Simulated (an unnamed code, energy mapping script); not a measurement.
# MnBr2 in the CdI2 structure: exchange couplings from total energies, part 2 of 2

Aim: the exchange couplings of MnBr2 in the CdI2 structure from the energies of a few collinear orders, and the ordering temperature that they give.

PBE with U = 8 eV on Mn d, ortho-atomic projectors; plane waves, U on orthogonalised atomic orbitals unless named otherwise, collinear spin, no spin–orbit coupling.

So far. Step 4 (Compensated +− start in cell A (6 atoms)): The run ends antiferromagnetic, 1.48 meV a magnetic atom above the parallel order of its cell. Step 5 (Parallel start in cell B (6 atoms)): The run ends ferromagnetic. For each magnetic atom its energy differs from the parallel run of the first cell by 0.02 meV, an error that one common reference would have brought in.

### Step 6. Run 4 (compensated +−; cell B, 6 atoms)

This order reverses 4 of the 6 neighbours at 3.81 Å, 0 of the 2 neighbours at 6.02 Å and 4 of the 6 neighbours at 6.60 Å, counted for an average magnetic atom.

input.yaml reads:

```yaml
crystal:
  lattice:
    - [-3.809967269, -2.8384e-05, 0.0]
    - [0.0, 0.0, -6.022837285]
    - [4.9163e-05, -6.599056886, 0.0]
  atoms:
    - { symbol: Mn, position: [0.5, 0.0, 0.5], spin: 4.5 }
    - { symbol: Mn, position: [0.0, 0.0, 0.0], spin: -4.5 }
    - { symbol: Br, position: [0.500000001, 0.747589778, 0.166666666] }
    - { symbol: Br, position: [0.0, 0.747589778, 0.666666666] }
    - { symbol: Br, position: [0.0, 0.252410222, 0.333333334] }
    - { symbol: Br, position: [0.499999999, 0.252410222, 0.833333334] }
magnetization:
  spin_polarized: true
kpoints:
  mp_grid: { grid: [6, 4, 4] }
hamiltonian:
  xc: pbe
  hubbard:
    sites:
      - { species: Mn, l: d, u_eff: 8.0 }
      - { site: 0, l: d, u_eff: 8.0, starting_ns: [{ spin: up, occupation_matrix: mn1_major }, { spin: down, occupation_matrix: mn1_minor }] }
      - { site: 1, l: d, u_eff: 8.0, starting_ns: [{ spin: up, occupation_matrix: mn1_minor }, { spin: down, occupation_matrix: mn1_major }] }
    projectors: ortho-atomic
    occupation_matrices:
      mn1_major:
        matrix:
          - [0.999, 0.0, 0.0, 0.0, 0.0]
          - [0.0, 0.998, 0.0, 0.0, -0.001]
          - [0.0, 0.0, 0.998, -0.001, 0.0]
          - [0.0, 0.0, -0.001, 0.999, 0.0]
          - [0.0, -0.001, 0.0, 0.0, 0.999]
      mn1_minor:
        matrix:
          - [0.013, 0.0, 0.0, 0.0, 0.0]
          - [0.0, 0.053, 0.0, 0.0, 0.029]
          - [0.0, 0.0, 0.053, 0.029, 0.0]
          - [0.0, 0.0, 0.029, 0.035, 0.0]
          - [0.0, 0.029, 0.0, 0.0, 0.035]
scf:
  occupations: { method: fermi_dirac, width: 0.05 }
output:
  eigenvalues: true
```

Command:

```console
dft run input.yaml --threads 4 --pin off --max-ram 8192MiB --backend cpu --events-out ev --progress --plain --runs-dir out
```

Numbers of over 12 decimals in the logs are rounded to 6 here.

The log of the run:

```text
[...]
Crystal: 6 atoms, lattice volume = 151.427 Å³
Basis set: ecut = 420 eV, 2931 PW (Γ)
Bands: 41, of which v1, the nominal top of the filled ones, is band 29 counted from 1 (28 counted from 0)
Symmetry: 2 space group operations
k-points: 52 of 96
[...]
Starting moments: Σ|m| = 9 μB on 2 of 6 sites
[...]
k-point 0 ↑: bands = [... 25 lower, 4.3513, 4.5756, 4.6409, 4.7393, 8.7387, 9.9309, 10.4112, 10.5293, ... 8 higher]
  k-point 1 ↑: bands = [... 25 lower, 4.1798, 4.3358, 4.7031, 4.8241, 9.3948, 10.0347, 10.7008, 10.7722, ... 8 higher]
  k-point 2 ↑: bands = [... 25 lower, 4.0630, 4.2313, 4.7242, 4.8750, 10.1045, 10.2268, 10.5680, 10.8341, ... 8 higher]
  k-point 51 ↓: bands = [... 25 lower, 3.5418, 3.6366, 4.4150, 4.4635, 9.2941, 10.4408, 10.5678, 10.6360, ... 8 higher]
Occupation matrices written to <dir>
[key lines of the parts left out:]
SCF converged after 11 iterations
Magnetization: 0.0000 μB (29.0000 up, 29.0000 down)
Free energy (F): -18932.758185 eV
Fermi energy:    6.841226 eV
```

Run time: 12 s. Hardware: 4 threads of Arm Neoverse V2, shared host; peak memory 0.84 GiB; 48 s of CPU time.

The run ends antiferromagnetic, 1.46 meV a magnetic atom above the parallel order of its cell.

### Step 7. Run 5 (parallel; cell C, 6 atoms)

The parallel order again, as the reference for this cell.

This run holds the same structure in another cell (b 6.023 → 3.810 Å, c 6.599 → 12.046 Å, γ 90.0 → 120.0°).

input.yaml reads:

```yaml
crystal:
  lattice:
    - [3.809967269, 2.8384e-05, 0.0]
    - [-1.905008216, 3.299514251, 0.0]
    - [0.0, 0.0, 12.04567457]
  atoms:
    - { symbol: Mn, position: [0.0, 0.0, 0.0], spin: 4.5 }
    - { symbol: Mn, position: [0.0, 0.0, 0.5], spin: 4.5 }
    - { symbol: Br, position: [0.333333333, 0.666666667, 0.126205111] }
    - { symbol: Br, position: [0.333333333, 0.666666667, 0.626205111] }
    - { symbol: Br, position: [0.666666667, 0.333333333, 0.373794889] }
    - { symbol: Br, position: [0.666666667, 0.333333333, 0.873794889] }
magnetization:
  spin_polarized: true
kpoints:
  mp_grid: { grid: [7, 7, 2] }
hamiltonian:
  xc: pbe
  hubbard:
    sites:
      - { species: Mn, l: d, u_eff: 8.0 }
      - { site: 0, l: d, u_eff: 8.0, starting_ns: [{ spin: up, occupation_matrix: mn1_major }, { spin: down, occupation_matrix: mn1_minor }] }
      - { site: 1, l: d, u_eff: 8.0, starting_ns: [{ spin: up, occupation_matrix: mn1_major }, { spin: down, occupation_matrix: mn1_minor }] }
    projectors: ortho-atomic
    occupation_matrices:
      mn1_major:
        matrix:
          - [0.999, 0.0, 0.0, 0.0, 0.0]
          - [0.0, 0.998, 0.0, 0.0, -0.001]
          - [0.0, 0.0, 0.998, -0.001, 0.0]
          - [0.0, 0.0, -0.001, 0.999, 0.0]
          - [0.0, -0.001, 0.0, 0.0, 0.999]
      mn1_minor:
        matrix:
          - [0.013, 0.0, 0.0, 0.0, 0.0]
          - [0.0, 0.053, 0.0, 0.0, 0.029]
          - [0.0, 0.0, 0.053, 0.029, 0.0]
          - [0.0, 0.0, 0.029, 0.035, 0.0]
          - [0.0, 0.029, 0.0, 0.0, 0.035]
scf:
  occupations: { method: fermi_dirac, width: 0.05 }
output:
  eigenvalues: true
```

The log of the run:

```text
[...]
Crystal: 6 atoms, lattice volume = 151.427 Å³
Basis set: ecut = 420 eV, 2957 PW (Γ)
Bands: 41, of which v1, the nominal top of the filled ones, is band 29 counted from 1 (28 counted from 0)
Symmetry: 12 space group operations
k-points: 18 of 98
[...]
Starting moments: Σ|m| = 9 μB on 2 of 6 sites
[...]
k-point 0 ↑: bands = [... 25 lower, 4.1664, 4.1664, 4.3212, 4.3212, 4.6189, 4.7728, 4.7728, 4.9619, ... 8 higher]
  k-point 1 ↑: bands = [... 25 lower, 3.8636, 4.2326, 4.2326, 4.2326, 4.2326, 4.8784, 4.8784, 4.8784, ... 8 higher]
  k-point 2 ↑: bands = [... 25 lower, 3.4444, 3.8646, 4.0097, 4.0371, 4.0871, 4.2918, 4.7646, 4.8087, ... 8 higher]
  k-point 17 ↓: bands = [... 25 lower, 10.6141, 10.6855, 10.6855, 10.8807, 10.8807, 11.0109, 11.0109, 11.1172, ... 8 higher]
Occupation matrices written to <dir>
[key lines of the parts left out:]
SCF converged after 11 iterations
Magnetization: 10.0000 μB (34.0000 up, 24.0000 down)
Free energy (F): -18932.761253 eV
Fermi energy:    6.795864 eV
```

The job ended after 4.5 s (4 threads; peak memory 0.59 GiB).

The run ends ferromagnetic. For each magnetic atom its energy differs from the parallel run of the first cell by -0.05 meV, an error that one common reference would have brought in.

### Step 8. Compensated +− start in cell C (6 atoms)

This order reverses 0 of the 6 neighbours at 3.81 Å, 2 of the 2 neighbours at 6.02 Å and 0 of the 6 neighbours at 6.60 Å, counted for an average magnetic atom.

Edit input.yaml of step 7 so:

```diff
@@ -7,3 +7,3 @@
     - { symbol: Mn, position: [0.0, 0.0, 0.0], spin: 4.5 }
-    - { symbol: Mn, position: [0.0, 0.0, 0.5], spin: 4.5 }
+    - { symbol: Mn, position: [0.0, 0.0, 0.5], spin: -4.5 }
     - { symbol: Br, position: [0.333333333, 0.666666667, 0.126205111] }
@@ -22,3 +22,3 @@
       - { site: 0, l: d, u_eff: 8.0, starting_ns: [{ spin: up, occupation_matrix: mn1_major }, { spin: down, occupation_matrix: mn1_minor }] }
-      - { site: 1, l: d, u_eff: 8.0, starting_ns: [{ spin: up, occupation_matrix: mn1_major }, { spin: down, occupation_matrix: mn1_minor }] }
+      - { site: 1, l: d, u_eff: 8.0, starting_ns: [{ spin: up, occupation_matrix: mn1_minor }, { spin: down, occupation_matrix: mn1_major }] }
     projectors: ortho-atomic
```

The log of the run:

```text
[...]
Crystal: 6 atoms, lattice volume = 151.427 Å³
Basis set: ecut = 420 eV, 2957 PW (Γ)
Bands: 41, of which v1, the nominal top of the filled ones, is band 29 counted from 1 (28 counted from 0)
Symmetry: 6 space group operations
k-points: 18 of 98
[...]
Starting moments: Σ|m| = 9 μB on 2 of 6 sites
[...]
k-point 0 ↑: bands = [... 25 lower, 4.3539, 4.6403, 4.8727, 4.8727, 8.8067, 10.1411, 10.2390, 10.5361, ... 8 higher]
  k-point 1 ↑: bands = [... 25 lower, 4.2856, 4.2856, 4.8802, 4.8802, 9.2691, 9.7920, 10.2345, 10.5361, ... 8 higher]
  k-point 2 ↑: bands = [... 25 lower, 4.1699, 4.1749, 4.6708, 4.8262, 9.6035, 10.3143, 10.6579, 10.7008, ... 8 higher]
  k-point 17 ↓: bands = [... 25 lower, 3.4733, 3.5228, 4.2507, 4.4084, 10.2498, 10.6629, 10.7288, 10.8114, ... 8 higher]
Occupation matrices written to <dir>
[key lines of the parts left out:]
SCF converged after 10 iterations
Magnetization: 0.0000 μB (29.0000 up, 29.0000 down)
Free energy (F): -18932.761694 eV
Fermi energy:    6.898024 eV
```

The job ended after 3.5 s (4 threads; peak memory 0.58 GiB; 13 s of CPU time).

The run ends antiferromagnetic, 0.22 meV a magnetic atom below the parallel order of its cell.

### Step 9. Run 7 (parallel; cell D, 9 atoms)

A new cell needs its own zero of energy.

input.yaml reads:

```yaml
crystal:
  lattice:
    - [-3.809967269, -2.8384e-05, 0.0]
    - [1.905008216, -3.299514251, -6.022837285]
    - [4.9163e-05, -6.599056886, 6.022837285]
  atoms:
    - { symbol: Mn, position: [0.333333333, 0.666666667, 0.666666667], spin: 4.5 }
    - { symbol: Mn, position: [0.666666667, 0.333333333, 0.333333333], spin: 4.5 }
    - { symbol: Mn, position: [0.0, 0.0, 0.0], spin: 4.5 }
    - { symbol: Br, position: [0.138085482, 0.276170963, 0.528581185] }
    - { symbol: Br, position: [0.471418815, 0.94283763, 0.195247852] }
    - { symbol: Br, position: [0.804752149, 0.609504296, 0.861914518] }
    - { symbol: Br, position: [0.528581185, 0.05716237, 0.804752148] }
    - { symbol: Br, position: [0.861914518, 0.723829037, 0.471418815] }
    - { symbol: Br, position: [0.195247851, 0.390495704, 0.138085482] }
magnetization:
  spin_polarized: true
kpoints:
  mp_grid: { grid: [6, 6, 3] }
hamiltonian:
  xc: pbe
  hubbard:
    sites:
      - { species: Mn, l: d, u_eff: 8.0 }
      - { site: 0, l: d, u_eff: 8.0, starting_ns: [{ spin: up, occupation_matrix: mn1_major }, { spin: down, occupation_matrix: mn1_minor }] }
      - { site: 1, l: d, u_eff: 8.0, starting_ns: [{ spin: up, occupation_matrix: mn1_major }, { spin: down, occupation_matrix: mn1_minor }] }
      - { site: 2, l: d, u_eff: 8.0, starting_ns: [{ spin: up, occupation_matrix: mn1_major }, { spin: down, occupation_matrix: mn1_minor }] }
    projectors: ortho-atomic
    occupation_matrices:
      mn1_major:
        matrix:
          - [0.999, 0.0, 0.0, 0.0, 0.0]
          - [0.0, 0.998, 0.0, 0.0, -0.001]
          - [0.0, 0.0, 0.998, -0.001, 0.0]
          - [0.0, 0.0, -0.001, 0.999, 0.0]
          - [0.0, -0.001, 0.0, 0.0, 0.999]
      mn1_minor:
        matrix:
          - [0.013, 0.0, 0.0, 0.0, 0.0]
          - [0.0, 0.053, 0.0, 0.0, 0.029]
          - [0.0, 0.0, 0.053, 0.029, 0.0]
          - [0.0, 0.0, 0.029, 0.035, 0.0]
          - [0.0, 0.029, 0.0, 0.0, 0.035]
scf:
  occupations: { method: fermi_dirac, width: 0.05 }
output:
  eigenvalues: true
```

The log of the run:

```text
[...]
Crystal: 9 atoms, lattice volume = 227.141 Å³
Basis set: ecut = 420 eV, 4417 PW (Γ)
Bands: 61, of which v1, the nominal top of the filled ones, is band 44 counted from 1 (43 counted from 0)
Symmetry: 6 space group operations
k-points: 56 of 108
[...]
Starting moments: Σ|m| = 13.5 μB on 3 of 9 sites
[...]
k-point 0 ↑: bands = [... 40 lower, 3.4084, 3.4084, 4.3212, 4.3212, 4.6189, 4.6429, 4.6429, 4.6937, ... 13 higher]
  k-point 1 ↑: bands = [... 40 lower, 3.3709, 3.6831, 3.7381, 4.0602, 4.1557, 4.5012, 4.5229, 4.7145, ... 13 higher]
  k-point 2 ↑: bands = [... 40 lower, 3.3860, 3.6510, 4.0601, 4.2292, 4.2935, 4.4830, 4.6436, 4.7170, ... 13 higher]
  k-point 55 ↓: bands = [... 40 lower, 10.6338, 10.6349, 10.7802, 10.8107, 10.8658, 11.0440, 11.0542, 11.1489, ... 13 higher]
Occupation matrices written to <dir>
[key lines of the parts left out:]
SCF converged after 11 iterations
Magnetization: 15.0000 μB (51.0000 up, 36.0000 down)
Free energy (F): -28399.141937 eV
Fermi energy:    6.801689 eV
```

The job ended after 29 s (4 threads; peak memory 1.5 GiB).

The run ends ferromagnetic. For each magnetic atom its energy differs from the parallel run of the first cell by -0.07 meV, an error that one common reference would have brought in.

### Step 10. Uncompensated ++− start in cell D (9 atoms)

This order reverses 2.67 of the 6 neighbours at 3.81 Å, 1.33 of the 2 neighbours at 6.02 Å and 4 of the 6 neighbours at 6.60 Å, counted for an average magnetic atom.

Edit input.yaml of step 9 so:

```diff
@@ -8,3 +8,3 @@
     - { symbol: Mn, position: [0.666666667, 0.333333333, 0.333333333], spin: 4.5 }
-    - { symbol: Mn, position: [0.0, 0.0, 0.0], spin: 4.5 }
+    - { symbol: Mn, position: [0.0, 0.0, 0.0], spin: -4.5 }
     - { symbol: Br, position: [0.138085482, 0.276170963, 0.528581185] }
@@ -26,3 +26,3 @@
       - { site: 1, l: d, u_eff: 8.0, starting_ns: [{ spin: up, occupation_matrix: mn1_major }, { spin: down, occupation_matrix: mn1_minor }] }
-      - { site: 2, l: d, u_eff: 8.0, starting_ns: [{ spin: up, occupation_matrix: mn1_major }, { spin: down, occupation_matrix: mn1_minor }] }
+      - { site: 2, l: d, u_eff: 8.0, starting_ns: [{ spin: up, occupation_matrix: mn1_minor }, { spin: down, occupation_matrix: mn1_major }] }
     projectors: ortho-atomic
```

The log of the run:

```text
[...]
Crystal: 9 atoms, lattice volume = 227.141 Å³
Basis set: ecut = 420 eV, 4417 PW (Γ)
Bands: 61, of which v1, the nominal top of the filled ones, is band 44 counted from 1 (43 counted from 0)
Symmetry: 2 space group operations
k-points: 56 of 108
[...]
Starting moments: Σ|m| = 13.5 μB on 3 of 9 sites
[...]
k-point 0 ↑: bands = [... 40 lower, 4.3412, 4.6334, 4.6513, 4.7010, 4.7068, 4.7077, 8.6772, 10.1019, ... 13 higher]
  k-point 1 ↑: bands = [... 40 lower, 4.0911, 4.2577, 4.6312, 4.6542, 4.7416, 4.8936, 9.3051, 9.7823, ... 13 higher]
  k-point 2 ↑: bands = [... 40 lower, 4.3110, 4.4254, 4.4980, 4.6873, 4.7314, 4.7317, 8.9765, 9.9802, ... 13 higher]
  k-point 55 ↓: bands = [... 40 lower, 4.5539, 9.6385, 10.2800, 10.3933, 10.6258, 10.6803, 10.8091, 10.8404, ... 13 higher]
Occupation matrices written to <dir>
[key lines of the parts left out:]
SCF converged after 11 iterations
Magnetization: 5.0000 μB (46.0000 up, 41.0000 down)
Free energy (F): -28399.139605 eV
Fermi energy:    6.851013 eV
```

It took 27 s on 4 threads; peak memory 1.5 GiB.

The run ends ferrimagnetic, 0.78 meV a magnetic atom above the parallel order of its cell.

### Step 11. From energies to couplings

Each energy difference is a sum of couplings weighted by the pairs that the order reverses. A few near shells are fitted to the differences by least squares. Energies are those extrapolated to zero occupation width, not the free energies F.

The orders that converged (zero: parallel moments in the same cell):

```tsv
order	atoms	energy (meV a magnetic atom)	moments (μB)	moments kept as typed	opposed neighbours at 3.81, 6.02, 6.60 Å
parallel in cell A	6	0.00	4.63	yes	0, 0, 0
compensated +− in cell A	6	1.48	4.62	yes	4, 2, 4
parallel in cell B	6	0.00	4.63	yes	0, 0, 0
compensated +− in cell B	6	1.46	4.62	yes	4, 0, 4
parallel in cell C	6	0.00	4.63	yes	0, 0, 0
compensated +− in cell C	6	-0.22	4.63	yes	0, 2, 0
parallel in cell D	9	0.00	4.63	yes	0, 0, 0
uncompensated ++− in cell D	9	0.78	4.62	yes	2.67, 1.33, 4
```

The Heisenberg fit (each pair counts twice, positive J is ferromagnetic):

```tsv
pair	distance (Å)	neighbours	J (meV)
Mn–Mn	3.81	6	0.251
Mn–Mn	6.02	2	-0.0358
Mn–Mn	6.60	6	-0.0580
```

These orders cannot tell some unfitted shells from fitted ones: the value at 3.81 Å holds J(3.81) − 2 J(7.62) and the value at 6.60 Å holds J(6.60) + 2 J(7.62); other unfitted shells add to the values wholly or in part.

Adding the shell at 7.13 Å gives 0.26, -0.011, -0.063 and -0.0073 meV and a mean-field temperature of 10.0 K, an exact solve that tests nothing.

In mean field these couplings order at 9.5 K, at q = (0.00, 0.00, 0.50) in fractions of the conventional cell's reciprocal vectors, and give a Curie–Weiss temperature of 8.39 K.

### Step 12. Finite temperature

Mean field ignores fluctuations and overstates the ordering temperature, so the model is also sampled. The heat capacity peaks where order sets in.

Classical unit spins with these couplings on 12×12×4 copies of a cell that holds the lowest order (1152 spins), heat-bath sweeps, cooled from random directions, 897 sweeps to settle and 2691 measured at each temperature, averaged over 4 runs.

```tsv
T (K)	order along the lowest pattern	net moment	heat capacity (k_B a spin)
1.14	0.91	0.02	1.06
1.95	0.85	0.03	1.15
3.16	0.73	0.04	1.22
3.97	0.63	0.04	1.41
4.78	0.46	0.05	1.81
5.99	0.12	0.06	1.08
6.80	0.09	0.05	0.83
7.61	0.07	0.05	0.67
8.42	0.06	0.05	0.55
9.64	0.05	0.04	0.44
10.4	0.05	0.04	0.38
```

The smoothed heat capacity peaks at 4.9 K.

### Step 13. Results

* lowest order tried: compensated +− in cell C
* largest fitted value (a combination of shells), Mn–Mn at 3.81 Å: 0.251 meV
* ordering temperature, mean field: 9.5 K
* heat-capacity peak, Monte Carlo: 4.9 K

In words: Of the orders tried, MnBr2 in the CdI2 structure prefers the order “compensated +− in cell C” under PBE+U (8 eV), with 0 of 6 neighbours at 3.81 Å, 2 of 2 neighbours at 6.02 Å and 0 of 6 neighbours at 6.60 Å opposed, and the heat capacity of the fitted model peaks near 4.9 K (Monte Carlo, classical spins). The margin is only 0.22 meV a magnetic atom, within reach of the numerical errors of such runs. The largest fitted value is 0.25 meV, at 3.81 Å. It is a combination of shells that these orders cannot split, so neither its size nor its sign can be laid on that pair alone. The orders also reverse pairs at 7.13 and 7.62 Å, which are not fitted, so the fitted values hold their part too. With 4 differences for 3 couplings the fit misses by 0.078 meV at most, which is not small: farther shells, terms beyond the Heisenberg form or the mesh can cause that. In the fitted orders moments change by up to 0.14 % against the parallel run of the same cell, so their size stays put. Monte Carlo puts the peak at 0.52 of the mean-field temperature, since mean field leaves out fluctuations. In tests on simple cubic and body-centred models such peaks lay 5 to 6 % under the bulk value. The parallel order holds 5 μB a magnetic atom, spin 2.5; the common factor (S+1)/S would raise the classical 4.9 K to 6.86 K, a correction that often overshoots. The cell was built from a prototype and relaxed; a distortion that needs a larger cell, or another structure that the compound may prefer, is not captured.

[Logs and program files are shortened in this print: banners, set-up blocks, solver, clock and traceback lines can be left out without a mark of their own.]

[Logs are printed without paths, hosts, clocks, repeated set-up lines and the standing remarks that a program may print on its own settings, such as how far it seeks lower states.]

[Hosts, paths, dates, database ids (printed as entryN), source tags and the programs' standing remarks are cut or masked in the printed files.]

[Where a cell is said to come from a database of computed structures, the database is the Materials Project.]
